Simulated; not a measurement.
**Lattice dynamics of K2AlInO4 (built on the sites of a database entry of KAlO2)**

Task: relax K2AlInO4 (built on the sites of a database entry of KAlO2), then find its harmonic phonons.

Program: an electronic-structure code. Level of theory: DFT PBEsol, scalar-relativistic, plane waves, PseudoDojo norm-conserving pseudopotentials. Results are calculated unless marked as measured.

The structure was built from a prototype and need not be the compound's stable phase.

## Step 1: The starting structure

It takes space group F-43m (No. 216, cubic). Conventional cell: a = 7.937 Å, b = 7.937 Å, c = 7.937 Å, α = 90.00°, β = 90.00°, γ = 90.00°. Nearest to K lie 12 O at 3.29 Å and 4 K at 3.44 Å and 4 Al at 3.44 Å. Nearest to K lie 12 O at 3.29 Å and 4 K at 3.44 Å and 4 In at 3.44 Å. Nearest to Al lie 4 O at 1.72 Å. Nearest to In lie 4 O at 1.72 Å. O has 1 In at 1.72 Å and 1 Al at 1.72 Å and 6 K at 3.29 Å nearest. Farther neighbours and most contacts between anions are not listed.

As a file:

```cif
data_structure
_symmetry_space_group_name_H-M 'F-43m'
_symmetry_Int_Tables_number 216
_cell_length_a 7.9374
_cell_length_b 7.9374
_cell_length_c 7.9374
_cell_angle_alpha 90.000
_cell_angle_beta 90.000
_cell_angle_gamma 90.000
_cell_volume 500.07
loop_
_atom_site_label
_atom_site_type_symbol
_atom_site_symmetry_multiplicity
_atom_site_Wyckoff_symbol
_atom_site_fract_x
_atom_site_fract_y
_atom_site_fract_z
_atom_site_occupancy
K1 K 4 a 0.00000 0.00000 0.00000 1
K2 K 4 d 0.25000 0.25000 0.75000 1
Al1 Al 4 c 0.25000 0.25000 0.25000 1
In1 In 4 b 0.50000 0.00000 0.00000 1
O1 O 16 e 0.12500 0.37500 0.12500 1
```

## Step 2: Rough relaxation

The start is far from rest, so a relaxation with loose tolerances brings it close first.

Input file input.yaml:

```yaml
crystal:
  lattice:
    - [0.0, 3.9687, 3.9687]
    - [3.9687, 0.0, 3.9687]
    - [3.9687, 3.9687, 0.0]
  atoms:
    - { symbol: K, position: [0.0, 0.0, 0.0] }
    - { symbol: K, position: [0.25, 0.25, 0.25] }
    - { symbol: Al, position: [0.75, 0.75, 0.75] }
    - { symbol: In, position: [0.5, 0.5, 0.5] }
    - { symbol: O, position: [0.625, 0.625, 0.625] }
    - { symbol: O, position: [0.125, 0.625, 0.625] }
    - { symbol: O, position: [0.625, 0.625, 0.125] }
    - { symbol: O, position: [0.625, 0.125, 0.625] }
kpoints:
  mp_grid: { grid: [4, 4, 4] }
hamiltonian:
  xc: pbesol
  pseudopotentials: { kind: nc, accuracy: standard }
scf:
  occupations: { method: gaussian, width: 0.1 }
output:
  forces: true
  stress: true
  eigenvalues: true
relax:
  adjacent_minimum: "off"
  f_tol: 0.05
  max_steps: 80
  cell: { stress_tol: 0.5 }
```

The run is started by

```
$ dft run input.yaml --threads 8 --pin off --max-ram 14336MiB --backend cpu --events-out ev --progress --plain --runs-dir out
```

Numbers of over 12 decimals in the logs are rounded to 6 here.

The program printed:

```text
The last accepted step is kept in <dir> (removed where the run ends without a failure and the disk answers)
Engine: dft, aarch64-unknown-linux-gnu
Pseudopotentials: kind: nc
Pseudopotential: K, nc, valence charge 9, recommended cutoff 1006.821291 eV (normal), K.nc.paw (PseudoDojo's, or run here from an input of PseudoDojo's; its table is named by hamiltonian.pseudopotentials.accuracy)
[...]
atoms:
    - { symbol: K, position: [8.521125411124033e-19, -8.694002344950212e-19, 0] }
    - { symbol: K, position: [0.25, 0.25, 0.25] }
    - { symbol: Al, position: [0.75, 0.75, 0.75] }
    - { symbol: In, position: [0.5, 0.5, 0.5] }
    - { symbol: O, position: [0.633653, 0.633653, 0.633653] }
    - { symbol: O, position: [0.099041, 0.633653, 0.633653] }
    - { symbol: O, position: [0.633653, 0.633653, 0.099041] }
    - { symbol: O, position: [0.633653, 0.099041, 0.633653] }
[key lines of the parts left out:]
SCF converged after 4 iterations
Free energy (F): -5299.773876 eV
Fermi energy:    4.593901 eV
P = ⅓ Tr σ = 0.0378 GPa (0.378 kbar)
```

Elapsed: 18 s, on 8 threads of Arm Neoverse V2, shared host; peak memory 1.2 GiB.

Step by step:

```
step  energy less that of the first step (eV)  largest force component (eV/Å)  pressure (GPa)  volume (Å³)
   1                                   0.0000                          6.6831           38.42       125.02
   2                                  -4.9229                          0.9060            9.51       144.21
   3                                  -5.2967                          0.2293            3.98       151.64
   4                                  -5.3821                          0.0157            0.60       157.39
   5                                  -5.3841                          0.0016            0.04       158.46
  6*                                  -5.4235                          0.0006            0.50       158.46
   7                                  -5.4250                          0.0001            0.04       159.42
  8*                                  -5.4251                          0.0001            0.04       159.42
```

Relaxation steps marked * repeat the geometry before them on a plane-wave basis chosen anew for their cell, so energy and pressure can jump there.

The run keeps the 24 symmetry operations that it works with, so distortions that break them were not tested.

| conventional cell, symmetrised | before | after | change |
| --- | --- | --- | --- |
| a (Å) | 7.937 | 8.607 | +8.4 % |
| b (Å) | 7.937 | 8.607 | +8.4 % |
| c (Å) | 7.937 | 8.607 | +8.4 % |
| volume (Å³/atom) | 15.63 | 19.93 | +27.5 % |

The atoms that moved most (Å, as changes of fractional coordinates times the final cell):

```
atom      dx      dy      dz  length
  O8  -0.074   0.074  -0.074   0.129
  O7  -0.074  -0.074   0.074   0.129
  O6   0.074  -0.074  -0.074   0.129
  O5   0.074   0.074   0.074   0.129
```

Numbers from this step:

- pressure: 0.03784 GPa
- gap on the k-mesh: 1.903 eV
- volume per atom: 19.93 Å³
- direct gap on mesh: 1.909 eV

In this step the volume went from 15.63 to 19.93 Å³/atom.

## Step 3: Bringing the structure to rest

The cell and atoms are relaxed, since residual forces and stress would shift the frequencies.

Input file input.yaml:

```yaml
crystal:
  lattice:
    - [0.0, 4.3036542685, 4.3036542685]
    - [4.3036542685, 0.0, 4.3036542685]
    - [4.3036542685, 4.3036542685, 0.0]
  atoms:
    - { symbol: K, position: [0.0, 0.0, 0.0] }
    - { symbol: K, position: [0.25, 0.25, 0.25] }
    - { symbol: Al, position: [0.75, 0.75, 0.75] }
    - { symbol: In, position: [0.5, 0.5, 0.5] }
    - { symbol: O, position: [0.6336530279, 0.6336530279, 0.6336530279] }
    - { symbol: O, position: [0.0990409163, 0.6336530279, 0.6336530279] }
    - { symbol: O, position: [0.6336530279, 0.6336530279, 0.0990409163] }
    - { symbol: O, position: [0.6336530279, 0.0990409163, 0.6336530279] }
kpoints:
  mp_grid: { grid: [6, 6, 6] }
hamiltonian:
  xc: pbesol
  pseudopotentials: { kind: nc, accuracy: standard }
scf:
  occupations: { method: gaussian, width: 0.02 }
output:
  forces: true
  stress: true
  eigenvalues: true
relax:
  adjacent_minimum: "off"
  f_tol: 0.005
  max_steps: 80
  cell: { stress_tol: 0.05 }
```

The program printed:

```text
[...]
Crystal: 8 atoms, lattice volume = 159.420 Å³
Basis set: ecut = 1142.878222 eV, 13851 PW (Γ), exchange–correlation on 144×144×144 points (8 copies of the dense FFT grid, shifted against one another)
Bands: 37, of which v1, the nominal top of the filled ones, is band 29 counted from 1 (28 counted from 0)
Symmetry: 24 space group operations
[...]
- [4.3036542685, 4.3036542685, 0.0]
  atoms:
    - { symbol: K, position: [0.0, 0.0, 0.0] }
    - { symbol: K, position: [0.25, 0.25, 0.25] }
    - { symbol: Al, position: [0.75, 0.75, 0.75] }
    - { symbol: In, position: [0.5, 0.5, 0.5] }
    - { symbol: O, position: [0.633653, 0.633653, 0.633653] }
    - { symbol: O, position: [0.0990409163, 0.633653, 0.633653] }
    - { symbol: O, position: [0.633653, 0.633653, 0.0990409163] }
    - { symbol: O, position: [0.633653, 0.0990409163, 0.633653] }
[key lines of the parts left out:]
SCF converged after 7 iterations
Free energy (F): -5299.774171 eV
Fermi energy:    4.587931 eV
P = ⅓ Tr σ = 0.0385 GPa (0.385 kbar)
```

It took 12 s on 8 threads; peak memory 1.5 GiB; 90 s of CPU time.

Little changed from the start: no atom moved by 0.005 Å and no cell edge by 0.1 %.

This step gave:

```
pressure : 0.03855 GPa
```

In this step the volume went from 19.93 to 19.93 Å³/atom.

## Step 4: Tight relaxation

Phonons need a cell at rest on their own settings, so the relaxation is repeated with tight tolerances on forces and stress on the k mesh and occupations of the first response run.

Changes to input.yaml since step 3:

```diff
@@ -20,3 +20,3 @@
 scf:
-  occupations: { method: gaussian, width: 0.02 }
+  occupations: { method: fixed }
 output:
@@ -27,4 +27,4 @@
   adjacent_minimum: "off"
-  f_tol: 0.005
-  max_steps: 80
-  cell: { stress_tol: 0.05 }
+  f_tol: 0.001
+  max_steps: 60
+  cell: { stress_tol: 0.01 }
```

The program printed:

```text
[...]
Crystal: 8 atoms, lattice volume = 159.420 Å³
Basis set: ecut = 1142.878222 eV, 13851 PW (Γ), exchange–correlation on 144×144×144 points (8 copies of the dense FFT grid, shifted against one another)
Bands: 37, of which v1, the nominal top of the filled ones, is band 29 counted from 1 (28 counted from 0)
Symmetry: 24 space group operations
[...]
- [4.304393, 0, 4.304393]
    - [4.304393, 4.304393, 0]
  atoms:
    - { symbol: K, position: [0, 0, 0] }
    - { symbol: K, position: [0.25, 0.25, 0.25] }
    - { symbol: Al, position: [0.75, 0.75, 0.75] }
    - { symbol: In, position: [0.5, 0.5, 0.5] }
    - { symbol: O, position: [0.633652, 0.633652, 0.633652] }
    - { symbol: O, position: [0.099045, 0.633652, 0.633652] }
    - { symbol: O, position: [0.633652, 0.633652, 0.099045] }
    - { symbol: O, position: [0.633652, 0.099045, 0.633652] }
[key lines of the parts left out:]
SCF converged after 6 iterations
Free energy (F): -5299.774181 eV
Fermi energy:    3.632423 eV
P = ⅓ Tr σ = -0.0007 GPa (-0.007 kbar)
```

It took 20 s on 8 threads; peak memory 1.5 GiB; 2.5 min of CPU time.

Little changed from the start: no atom moved by 0.005 Å and no cell edge by 0.1 %.

Numbers from this step:

* pressure: -7.36e-4 GPa
* gap on the k-mesh: 1.901 eV
* volume per atom: 19.94 Å³
* direct gap on mesh: 1.907 eV

The largest force component left is 0.57 meV/Å and the pressure is -0.001 GPa, within the tolerances set. The cell now holds 19.94 Å³/atom.

(Part 1 of 2 ends here.)

[Logs are printed without paths, hosts, clocks, repeated set-up lines and the standing remarks that a program may print on its own settings, such as how far it seeks lower states.]

[Hosts, paths, dates, database ids (printed as entryN), source tags and the programs' standing remarks are cut or masked in the printed files.]
